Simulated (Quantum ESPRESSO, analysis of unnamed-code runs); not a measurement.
Records of electronic-structure calculations.

**P_Al in AlP (F-43m): configuration coordinates (+1/0) (Quantum ESPRESSO)**

The cell holds 64 atoms: 31 Al and 33 P. Its edges and angles: a = 10.865 Å, b = 10.865 Å, c = 10.865 Å, α = 90.0°, β = 90.0°, γ = 90.0°. It derives from AlP. Nearest the centre at fractional (0.500, 0.500, 0.500): P57 at 0.00 Å, P31 at 2.36 Å, P53 at 2.37 Å, P46 at 2.37 Å, P8 at 2.37 Å, Al27 at 3.84 Å, Al51 at 3.84 Å, Al28 at 3.84 Å.

```yaml
method: Quantum ESPRESSO plane-wave DFT, LDA, GBRV 1.5 LDA potentials; relaxation of all atoms of a defect supercell at fixed charge in a uniform background (and 2 further levels or steps)
program: Quantum ESPRESSO 7.5 and analysis of the unnamed code runs 0.2.0
settings_of_one_run: cutoff 612.256 eV, 137 bands, potential files Al: al_lda_v1.uspp.F.UPF, P: p_lda_v1.5.uspp.F.UPF, valence Al: 3.0, P: 5.0 e, potential kinds Al: us, P: us, LDA form PZ81
cost: 12 runs, 46 min in all on 4 MPI ranks of Arm Neoverse V1, shared host (the runs of this entry)
notes: The program’s warnings: negative rho. These are differences at fixed charge from uncorrected cell energies; ions beyond the cell can’t answer, so in an ionic host they are too small. No level is placed here, since that needs the host’s edges and a correction. Limits: one start from small random displacements, which can miss a deeper distorted minimum; one cell of 64 atoms at the zone centre, images 10.9 Å apart; that one point can miss the host’s band edges, so a level near an edge may be bound by the sampling alone; LDA makes the gap too small and tends to spread out bound carriers.
delta_q: 1.00 amu½ Å
relaxation_energy_of_charge_plus_1: 0.15 eV
relaxation_energy_of_charge_0: 0.15 eV
huang_rhys_factor_of_charge_0: 4.2
```

The change of charge moves the atoms by ΔQ = 1.00 amu½ Å, and the cell's lattice takes up 0.15 eV (charge +1) and 0.15 eV (charge 0). From the minimum of charge 0 to that of charge +1 the largest moves are 0.07 to 0.08 Å, by 4 P atoms, 2.4 Å from the defect's centre.

[Logs are printed without paths, hosts, clocks, repeated set-up lines and the standing remarks that a program may print on its own settings, such as how far it seeks lower states.]

[Hosts, paths, dates, database ids (printed as entryN), source tags and the programs' standing remarks are cut or masked in the printed files.]
